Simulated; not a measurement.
# I(V) of Cu(111) / 1 layer hBN / Cu(111), part 2 of 2

Aim: the current through Cu(111) / 1 layer hBN / Cu(111) against voltage, with the density solved under bias.

unnamed code; plane-wave DFT, PBE+D3(BJ), PAW files; relaxation of a short slab with its lowest layers held; PAW set soft_1 (the session's first sound run).

So far. Step 2 (Relaxation of a short slab): The largest force component on a free atom ends at 0.021 eV/Å, under the tolerance of 0.03, after 6 steps.

## Step 3: The bias sweep

Bulk layers are now laid under and over the relaxed middle, so that the leads repeat exactly. The density is solved on a 9×9 mesh with one point along the slab's normal, since vacuum closes the cell; the transmission takes a finer 24×24 mesh, because tunnelling weighs small parts of the zone. The current is taken at 300 K, and the energy step of 0.036 eV resolves that Fermi function; the density is filled with the wider smearing of 0.1 eV, which the coarser mesh needs. The outer part of each lead acts as a reservoir.

This step: plane-wave DFT, PBE, PAW files; density and current solved under bias between two reservoirs (Landauer), middle relaxed in a short slab, bulk layers laid on; PAW set soft_1.

System of this step: Cu(111) / 1 layer hBN / Cu(111). The cell holds 29 atoms: 27 Cu, 1 N and 1 B. Its edges and angles: a = 2.556 Å, b = 2.556 Å, c = 71.688 Å, α = 90.0°, β = 90.0°, γ = 120.0°. It derives from BN and Cu. Regions: left lead, 14 atoms (14 Cu); barrier, 2 atoms (1 N and 1 B); right lead, 13 atoms (13 Cu). Vacuum lies along c.

The input, input.yaml:

```yaml
crystal:
  lattice:
    - [2.5561627297, 0.0, 0.0]
    - [-1.2780813649, 2.2137018601, 0.0]
    - [0.0, 0.0, 71.6875857979]
  atoms:
    - { symbol: Cu, position: [0.6666666667, 0.3333333333, 0.0976459163] }
    - { symbol: Cu, position: [0.0, 0.0, 0.1267597176] }
    - { symbol: Cu, position: [0.3333333333, 0.6666666667, 0.1558735189] }
    - { symbol: Cu, position: [0.6666666667, 0.3333333333, 0.1849873202] }
    - { symbol: Cu, position: [0.0, 0.0, 0.2141011215] }
    - { symbol: Cu, position: [0.3333333333, 0.6666666667, 0.2432149228] }
    - { symbol: Cu, position: [0.6666666667, 0.3333333333, 0.2723287241] }
    - { symbol: Cu, position: [0.0, 0.0, 0.3014425254] }
    - { symbol: Cu, position: [0.3333333333, 0.6666666667, 0.3305563267] }
    - { symbol: Cu, position: [0.6666666667, 0.3333333333, 0.359670128] }
    - { symbol: Cu, position: [0.0, 0.0, 0.3887839293] }
    - { symbol: Cu, position: [0.3333333333, 0.6666666667, 0.4178977306] }
    - { symbol: Cu, position: [0.6666666667, 0.3333333333, 0.4465295599] }
    - { symbol: Cu, position: [0.0, 0.0, 0.4750376691] }
    - { symbol: "N", position: [0.0, 0.0, 0.5147486322] }
    - { symbol: B, position: [0.3333333333, 0.6666666667, 0.5147413004] }
    - { symbol: Cu, position: [0.0, 0.0, 0.5536350239] }
    - { symbol: Cu, position: [0.3333333333, 0.6666666667, 0.5821022694] }
    - { symbol: Cu, position: [0.6666666667, 0.3333333333, 0.6112160707] }
    - { symbol: Cu, position: [0.0, 0.0, 0.640329872] }
    - { symbol: Cu, position: [0.3333333333, 0.6666666667, 0.6694436733] }
    - { symbol: Cu, position: [0.6666666667, 0.3333333333, 0.6985574746] }
    - { symbol: Cu, position: [0.0, 0.0, 0.7276712759] }
    - { symbol: Cu, position: [0.3333333333, 0.6666666667, 0.7567850772] }
    - { symbol: Cu, position: [0.6666666667, 0.3333333333, 0.7858988785] }
    - { symbol: Cu, position: [0.0, 0.0, 0.8150126798] }
    - { symbol: Cu, position: [0.3333333333, 0.6666666667, 0.8441264811] }
    - { symbol: Cu, position: [0.6666666667, 0.3333333333, 0.8732402824] }
    - { symbol: Cu, position: [0.0, 0.0, 0.9023540837] }
kpoints:
  mp_grid: { grid: [9, 9, 1] }
hamiltonian:
  xc: pbe
  pseudopotentials: { kind: paw, paw: { folder: soft_1 } }
scf:
  occupations: { method: fermi_dirac, width: 0.1 }
  max_iter: 80
output:
  current_voltage:
    leads: [[4, 5], [23, 24]]
    bias: [0.25, 0.5, 1.0]
    kmesh: [24, 24]
    de: 0.036
    electrode_ends: [13, 16]
  write_potential: true
  write_density: true
  volumetric_format: npy
  elf: true
```

On the command line:

```console
$ dft run input.yaml --threads 4 --pin off --max-ram 15360MiB --backend cpu --events-out ev --progress --plain --runs-dir out
```

Numbers of over 12 decimals in the logs are rounded to 6 here.

What it wrote:

```text
[...]
Crystal: 29 atoms, lattice volume = 405.650 Å³
Basis set: ecut = 420 eV, 8093 PW (Γ)
Bands: 313, of which v1, the nominal top of the filled ones, is band 261 counted from 1 (260 counted from 0)
Symmetry: 6 space group operations
[...]
k-points: 12 of 81 (time reversal used)
[...]
SCF iter   1: F=—  HF=-179446.809661 eV  |F-HF|=—  |Δ(HF+E_count)|=         —  Δρ=2.44e-1  dr2=1.91e2  ethr=3.10e-3  ⟨swp⟩=5.8  Hψ=12769  notcnv=0  defer=76
[...]
SCF iter  16: F=-179420.689065 eV  HF=-179420.689065 eV  |F-HF|=9.98e-9  |Δ(HF+E_count)|=   5.65e-9  Δρ=1.85e-6  dr2=1.51e-8  ethr=1.92e-11  ⟨swp⟩=13.1  Hψ=16809  notcnv=0
SCF 1 converged in 16 iterations: F = -179420.689065 eV  dr2 = 1.51e-8
[...]
bias +0 V, iteration  1: dr2 7.33e-2 eV, mean Fermi level 12.4448 eV
bias +0 V, iteration  2: dr2 1.01e-2 eV, mean Fermi level 12.4446 eV
bias +0 V, iteration  3: dr2 1.84e-3 eV, mean Fermi level 12.4472 eV
bias +0 V, iteration  4: dr2 9.29e-5 eV, mean Fermi level 12.4475 eV
bias +0 V, iteration  5: dr2 6.02e-5 eV, mean Fermi level 12.4483 eV
bias +0 V, iteration  6: dr2 2.99e-6 eV, mean Fermi level 12.4484 eV
bias +0 V, iteration  7: dr2 1.11e-6 eV, mean Fermi level 12.4485 eV
bias +0 V, iteration  8: dr2 2.67e-7 eV, mean Fermi level 12.4486 eV
bias +0 V, iteration  9: dr2 3.55e-8 eV, mean Fermi level 12.4486 eV
bias +0.25 V, iteration  1: dr2 1.91e1 eV, mean Fermi level 12.4443 eV
bias +0.25 V, iteration  2: dr2 5.67e0 eV, mean Fermi level 12.4420 eV
bias +0.25 V, iteration  3: dr2 2.85e-2 eV, mean Fermi level 12.4492 eV
bias +0.25 V, iteration  4: dr2 9.36e-4 eV, mean Fermi level 12.4448 eV
bias +0.25 V, iteration  5: dr2 9.03e-5 eV, mean Fermi level 12.4445 eV
bias +0.25 V, iteration  6: dr2 2.41e-5 eV, mean Fermi level 12.4448 eV
bias +0.25 V, iteration  7: dr2 1.52e-6 eV, mean Fermi level 12.4447 eV
bias +0.25 V, iteration  8: dr2 2.84e-7 eV, mean Fermi level 12.4447 eV
bias +0.25 V, iteration  9: dr2 7.66e-8 eV, mean Fermi level 12.4447 eV
bias +0.5 V, iteration  1: dr2 1.23e-2 eV, mean Fermi level 12.4399 eV
bias +0.5 V, iteration  2: dr2 3.85e-3 eV, mean Fermi level 12.4383 eV
bias +0.5 V, iteration  3: dr2 2.31e-4 eV, mean Fermi level 12.4385 eV
bias +0.5 V, iteration  4: dr2 1.63e-5 eV, mean Fermi level 12.4379 eV
bias +0.5 V, iteration  5: dr2 7.86e-5 eV, mean Fermi level 12.4382 eV
bias +0.5 V, iteration  6: dr2 4.28e-6 eV, mean Fermi level 12.4381 eV
bias +0.5 V, iteration  7: dr2 4.36e-7 eV, mean Fermi level 12.4380 eV
bias +0.5 V, iteration  8: dr2 1.15e-7 eV, mean Fermi level 12.4380 eV
bias +0.5 V, iteration  9: dr2 1.52e-8 eV, mean Fermi level 12.4380 eV
bias +1 V, iteration  1: dr2 6.53e-2 eV, mean Fermi level 12.4257 eV
bias +1 V, iteration  2: dr2 2.79e-2 eV, mean Fermi level 12.4215 eV
bias +1 V, iteration  3: dr2 4.14e-3 eV, mean Fermi level 12.4228 eV
bias +1 V, iteration  4: dr2 4.59e-4 eV, mean Fermi level 12.4208 eV
bias +1 V, iteration  5: dr2 1.32e-3 eV, mean Fermi level 12.4221 eV
bias +1 V, iteration  6: dr2 4.84e-5 eV, mean Fermi level 12.4213 eV
bias +1 V, iteration  7: dr2 1.55e-5 eV, mean Fermi level 12.4209 eV
bias +1 V, iteration  8: dr2 5.79e-6 eV, mean Fermi level 12.4210 eV
bias +1 V, iteration  9: dr2 7.89e-7 eV, mean Fermi level 12.4209 eV
bias +1 V, iteration 10: dr2 1.10e-7 eV, mean Fermi level 12.4209 eV
bias +1 V, iteration 11: dr2 3.35e-8 eV, mean Fermi level 12.4209 eV
transmission: 282 of 2806 steps passed
transmission: 566 of 2806 steps passed
[...]
transmission: 2806 of 2806 steps passed
[...]
SCF converged after 16 iterations
Free energy (F): -179420.689065 eV
[...]
Internal energy: -179420.461407 eV  (E = F + TS)
E sigma→0 (E₀):  -179420.575236 eV
Entropy (-TS):   -0.227658 eV (-7.850 meV/atom)
Fermi energy:    12.439417 eV
[...]
--- Band table (eV; the first three rows and the last of 12) ---
  k-point 0: bands = [... 257 lower, 10.6812, 10.7459, 10.7459, 10.7476, 10.7476, 10.7874, 10.7874, 10.7929, ... 48 higher]
  k-point 1: bands = [... 257 lower, 10.7420, 10.7553, 10.7571, 10.7984, 10.8037, 10.8535, 10.8631, 10.8721, ... 48 higher]
  k-point 2: bands = [... 257 lower, 10.8218, 10.8266, 10.8607, 10.8701, 10.9391, 11.1236, 11.2699, 11.5284, ... 48 higher]
  k-point 11: bands = [... 257 lower, 15.7171, 15.7308, 15.7328, 15.7760, 15.7967, 15.8135, 15.8466, 15.8558, ... 48 higher]
--- Current–voltage curve ---
  leads      : [4, 5] from 7.00 to 29.96 and [23, 24] from 41.73 to 64.69 Å, reservoirs outside 21.61 and 50.08
  electrodes : end at 34.05 and 39.69 Å
  density    : 326 bands, filled at a thermal energy of 1.000e-1 eV; current at 300 K
  bias (V)   current (A)   every other point   every other energy   edges, levels   drop (V)   electrons moved   misfit (meV)   iterations
        +0      0.0000e0            0.0000e0             0.0000e0        0.0000e0     +0.000            0.00e0           47.6   9
     +0.25     2.1608e-6           2.2026e-6            2.1608e-6      4.9506e-12     +0.213           2.37e-3           48.4   9
      +0.5     4.1467e-6           4.3364e-6            4.1468e-6      4.8814e-13     +0.430           4.40e-3           50.2   9
        +1     7.5309e-6           7.8085e-6            7.5308e-6      1.0822e-12     +0.875           7.31e-3           54.6   11
  At 0 V the conductance is 8.8106e-6 S, 1.5570e14 S/m².
```

Wall time 14 min (4 threads of AMD EPYC 7R13 (Zen 3), shared host); peak memory 4 GiB; 51 min of CPU time.

This run has no spin polarisation although its electron count is odd.

This step gave:

| Property | Result |
| --- | --- |
| free energy | -179420.6891 eV |
| energy at zero smearing | -179420.5752 eV |
| Fermi energy | 12.44 eV |
| conductance at 0 V | 1.56e14 S/m² |
| conductance at 0 V per cell | 0.1137 G₀ |
| current at 0.25 V | 2.16e-6 A |
| voltage drop at 0.25 V | 0.2134 V |
| current at 0.5 V | 4.15e-6 A |
| voltage drop at 0.5 V | 0.4301 V |
| current at 1 V | 7.53e-6 A |
| voltage drop at 1 V | 0.8751 V |
| cell area | 5.659 Å² |
| I/V at the lowest positive bias, per cell | 0.1116 G₀ |

Cell area 5.659 Å². Table of current through one cell, I by bias:

| bias (V) | current through one cell, I (μA) |
| --- | --- |
| 0.000 | 0 |
| 0.250 | 2.16 |
| 0.500 | 4.15 |
| 1.000 | 7.53 |

Curves for up to five of the biases; the window between the two Fermi levels is ±V/2. Transmission per spin, zone mean against energy, zero at the mean Fermi level; read off at these points:

| energy (eV) | 0 V | 0.25 V | 0.5 V | 1 V |
| --- | --- | --- | --- | --- |
| -0.792 | - | - | - | 0.0898 |
| -0.720 | - | - | - | 0.0894 |
| -0.648 | - | - | - | 0.0892 |
| -0.612 | - | - | - | 0.0892 |
| -0.540 | - | - | 0.0970 | 0.0896 |
| -0.468 | - | - | 0.0971 | 0.0906 |
| -0.396 | - | 0.102 | 0.0980 | 0.0920 |
| -0.360 | - | 0.103 | 0.0988 | 0.0922 |
| -0.288 | 0.106 | 0.103 | 0.100 | 0.0920 |
| -0.216 | 0.107 | 0.106 | 0.103 | 0.0910 |
| -0.144 | 0.109 | 0.108 | 0.105 | 0.0931 |
| -0.108 | 0.110 | 0.110 | 0.107 | 0.0938 |
| -0.036 | 0.112 | 0.112 | 0.107 | 0.0953 |
| 0.000 | 0.114 | 0.112 | 0.105 | 0.0949 |
| 0.036 | 0.115 | 0.113 | 0.106 | 0.0959 |
| 0.108 | 0.119 | 0.111 | 0.109 | 0.100 |
| 0.144 | 0.121 | 0.112 | 0.110 | 0.101 |
| 0.216 | 0.122 | 0.121 | 0.110 | 0.103 |
| 0.288 | 0.128 | 0.125 | 0.118 | 0.104 |
| 0.360 | - | 0.129 | 0.124 | 0.104 |
| 0.396 | - | 0.133 | 0.126 | 0.103 |
| 0.468 | - | - | 0.132 | 0.103 |
| 0.540 | - | - | 0.138 | 0.115 |
| 0.612 | - | - | - | 0.119 |
| 0.648 | - | - | - | 0.120 |
| 0.720 | - | - | - | 0.127 |
| 0.792 | - | - | - | 0.134 |

Table of open channels of the leads at 0 V, zone mean by energy, zero at the Fermi level:

| energy (eV) | channels left | channels right |
| --- | --- | --- |
| -0.288 | 0.797 | 0.797 |
| -0.252 | 0.797 | 0.797 |
| -0.216 | 0.797 | 0.797 |
| -0.180 | 0.786 | 0.786 |
| -0.144 | 0.786 | 0.786 |
| -0.108 | 0.786 | 0.786 |
| -0.072 | 0.786 | 0.786 |
| -0.036 | 0.786 | 0.786 |
| 0.000 | 0.786 | 0.786 |
| 0.036 | 0.786 | 0.786 |
| 0.072 | 0.807 | 0.807 |
| 0.108 | 0.807 | 0.807 |
| 0.144 | 0.807 | 0.807 |
| 0.180 | 0.807 | 0.807 |
| 0.216 | 0.786 | 0.786 |
| 0.252 | 0.807 | 0.807 |
| 0.288 | 0.807 | 0.807 |

Hartree potential energy less that at 0 V, planar mean against z:

| z (Å) | 0.25 V (eV) | 0.5 V (eV) | 1 V (eV) |
| --- | --- | --- | --- |
| 0 | -0.0048 | -0.0103 | -0.0272 |
| 2 | 0.0407 | 0.0809 | 0.156 |
| 4 | 0.0861 | 0.171 | 0.338 |
| 6 | 0.119 | 0.237 | 0.469 |
| 8 | 0.119 | 0.237 | 0.468 |
| 10 | 0.119 | 0.235 | 0.465 |
| 12 | 0.117 | 0.231 | 0.456 |
| 14 | 0.114 | 0.226 | 0.446 |
| 16 | 0.112 | 0.221 | 0.437 |
| 18 | 0.109 | 0.214 | 0.426 |
| 20 | 0.104 | 0.206 | 0.413 |
| 22 | 0.104 | 0.206 | 0.416 |
| 24 | 0.101 | 0.201 | 0.409 |
| 26 | 0.104 | 0.207 | 0.421 |
| 28 | 0.101 | 0.203 | 0.413 |
| 30 | 0.105 | 0.211 | 0.425 |
| 32 | 0.1000 | 0.202 | 0.402 |
| 34 | 0.104 | 0.209 | 0.409 |
| 36 | 0.0270 | 0.0686 | 0.167 |
| 38 | -0.0321 | -0.0405 | -0.0157 |
| 40 | -0.103 | -0.197 | -0.373 |
| 42 | -0.102 | -0.197 | -0.380 |
| 44 | -0.113 | -0.226 | -0.454 |
| 46 | -0.110 | -0.221 | -0.447 |
| 48 | -0.114 | -0.234 | -0.476 |
| 50 | -0.111 | -0.226 | -0.461 |
| 52 | -0.115 | -0.235 | -0.482 |
| 54 | -0.115 | -0.234 | -0.480 |
| 56 | -0.121 | -0.246 | -0.505 |
| 58 | -0.123 | -0.250 | -0.509 |
| 60 | -0.126 | -0.255 | -0.517 |
| 62 | -0.126 | -0.256 | -0.520 |
| 64 | -0.127 | -0.258 | -0.526 |
| 66 | -0.124 | -0.251 | -0.508 |
| 68 | -0.0879 | -0.177 | -0.363 |
| 70 | -0.0430 | -0.0871 | -0.182 |

Valence density in the ca plane at fractional y = 0.000, with atoms of Cu and N within 0.2 Å of it. It is the smooth field of the valence electrons, not physical close to the nuclei.

Ten steps, logarithmic in the rise over the least value, from '0' (0 e/Å³) to '9' (58 e/Å³), each cell a mean:
```
00000000000015883000134320003786200000000000
00000000000002442000023210001453100000000000
00111000111000110000011100000111000110001110
00121001221000000000001100000000001221001221
00121000121000000000011100000000001111001210
00010000110001321000012210001232000110000110
00000000000014773000123310002675100000000000
10000000000016994100134320003897200000000000
```
Columns run along c (16.0 Å, from fractional 0.40 to 0.63 of the cell), rows up along a (2.6 Å). Atoms in or near the plane, at fractional coordinates: Cu at (0.48, 0.00), N at (0.51, 0.00), Cu at (0.55, 0.00).

ELF in the ca plane at fractional y = 0.000, with atoms of Cu and N within 0.2 Å of it. It is the smooth field of the valence electrons, not physical close to the nuclei.

Values, 5 rows by 16 columns, each cell a mean:
```
0.28 0.19 0.23 0.23 0.22 0.23 0.27 0.16 0.34 0.63 0.55 0.12 0.29 0.21 0.22 0.23
0.17 0.20 0.17 0.20 0.17 0.19 0.18 0.17 0.21 0.68 0.37 0.15 0.17 0.20 0.17 0.20
0.21 0.22 0.16 0.19 0.16 0.18 0.22 0.21 0.13 0.41 0.22 0.18 0.22 0.21 0.16 0.19
0.17 0.19 0.18 0.21 0.18 0.20 0.17 0.15 0.27 0.77 0.47 0.13 0.17 0.20 0.18 0.21
0.43 0.19 0.27 0.23 0.24 0.24 0.39 0.19 0.36 0.45 0.56 0.12 0.44 0.21 0.25 0.23
```
Columns run along c (16.0 Å, from fractional 0.38 to 0.61 of the cell), rows up along a (2.6 Å). Atoms in or near the plane, at fractional coordinates: Cu at (0.39, 0.00), Cu at (0.48, 0.00), N at (0.51, 0.00), Cu at (0.55, 0.00).

Electrostatic potential energy in the ca plane at fractional y = 0.000, with atoms of Cu and N within 0.2 Å of it. With pseudopotentials it is smooth inside the atoms' cores, unlike the true potential.

Ten even steps from '0' (-54 eV) to '9' (15 eV), each cell a mean:
```
20159999999999997200489984238998400279999999
53479999999999998534799997569999743589999999
87899987899877899878999998889999987899877999
99999975799866899999999998889999999999866899
98999976799866899989999998889999998999867899
65689988999988999655899998789999855799988999
30159999999999997301599985348999510379999999
10048999999999996100489983127998400169999999
```
Columns run along c (16.0 Å, from fractional 0.38 to 0.61 of the cell; values clipped at the 3rd and 97th percentile), rows up along a (2.6 Å). Atoms in or near the plane, at fractional coordinates: Cu at (0.39, 0.00), Cu at (0.48, 0.00), N at (0.51, 0.00), Cu at (0.55, 0.00).

The biased cycles converged, and the potential of a lead differs from one period to the next by at most 55 meV, more than the few hundredths of an eV wanted.

By hand: at 1 V the transmission averages 0.0970 per spin between −V/2 and V/2, so I ≈ G0 T V = 7.748×10⁻⁵ S × 0.0970 × 1 V = 7.5e-6 A, against 7.5e-6 A from the program's sum.

## Step 4: Slope of the curve

This step: plane-wave DFT, PBE, PAW files; density and current solved under bias between two reservoirs (Landauer), differences of the sweep; PAW set soft_1.

Table of dI/dV by differences by bias:

| bias (V) | dI/dV by differences (G0 a cell) |
| --- | --- |
| 0.125 | 0.112 |
| 0.375 | 0.103 |
| 0.750 | 0.0874 |

## Step 5: What came out

| Quantity | Value |
| --- | --- |
| conductance at 0 V | 1.6e14 S/m² |
| current density at 0.25 V | 3.82e13 A/m² |
| current density at 0.5 V | 7.33e13 A/m² |
| current density at 1 V | 1.33e14 A/m² |
| voltage drop at 1 V | 0.875 V |

In words: The junction passes 1.3e14 A/m² at 1 V and has a conductance of 1.6e14 S/m² at 0 V. With 0.11 G0 per surface cell the junction lies between tunnelling and contact. 87.5 % of the bias falls between the cuts in the two leads at 1 V, the rest at the reservoirs. I/V changes by a factor of 0.87 from 0.25 to 1 V: the curve is close to ohmic. The leads' potential fails to repeat by up to 55 meV, more than the few hundredths of an eV wanted. On every other k-point the current differs by up to 4.6 % (at 0.5 V), a sign, though no proof, that the mesh serves. So thin a layer is no tunnel barrier yet. The hBN is strained by 2.1 % in plane.

[Logs are printed without paths, hosts, clocks, repeated set-up lines and the standing remarks that a program may print on its own settings, such as how far it seeks lower states.]

[Hosts, paths, dates, database ids (printed as entryN), source tags and the programs' standing remarks are cut or masked in the printed files.]
